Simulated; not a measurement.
# Calculated records

**A hypothetical structure for TiBe4Cd**

It takes space group F-43m (No. 216, cubic). The conventional cell has a = 6.509 Å, b = 6.509 Å, c = 6.509 Å, α = 90.00°, β = 90.00°, γ = 90.00°. Nearest to Cd lie 12 Be at 2.71 Å and 4 Ti at 2.82 Å. Ti has 12 Be at 2.69 Å and 4 Cd at 2.82 Å nearest. Nearest to Be lie 6 Be at 2.20 to 2.40 Å and 3 Ti at 2.69 Å and 3 Cd at 2.71 Å. Farther neighbours are not listed.

```xyz
6
Lattice="0.0000 3.2547 3.2547 3.2547 0.0000 3.2547 3.2547 3.2547 0.0000" Properties=species:S:1:pos:R:3 pbc="T T T"
Cd    4.8820    4.8820    4.8820
Ti    0.0000    0.0000    0.0000
Be    4.1040    4.1040    2.4054
Be    4.1040    2.4054    4.1040
Be    2.4054    2.4054    2.4054
Be    2.4054    4.1040    4.1040
```

```
method               : DFT, r2SCAN, plane-wave PAW, files of the set soft_1, scalar-relativistic, no spin, cell and ions relaxed at zero pressure; PAW set soft_1 (and 1 further level or step)
program              : unnamed code
settings of one run  : cutoff 500 eV, 7×7×7 k-mesh, Fermi-Dirac occupations, smearing width 0.05 eV, PAW set soft 1
cost                 : 2 runs, 22 s in all on 4 threads of Arm Neoverse V2, shared host (the runs of this entry)
notes                : Bands cross the Fermi level, so it is a metal or semimetal at this level. The runs have no spin, and magnetism wasn’t tested.
space group, relaxed : F-43m
conventional cell    : a = 6.509, b = 6.509, c = 6.509 Å; α = 90.0°, β = 90.0°, γ = 90.0°
volume per atom      : 11.49 Å³ (guess 11.62)
```

TiBe4Cd relaxes to F-43m with a = 6.509, b = 6.509 and c = 6.509 Å. The guessed volume was near the relaxed one.

[Logs are printed without paths, hosts, clocks, repeated set-up lines and the standing remarks that a program may print on its own settings, such as how far it seeks lower states.]

[Hosts, paths, dates, database ids (printed as entryN), source tags and the programs' standing remarks are cut or masked in the printed files.]
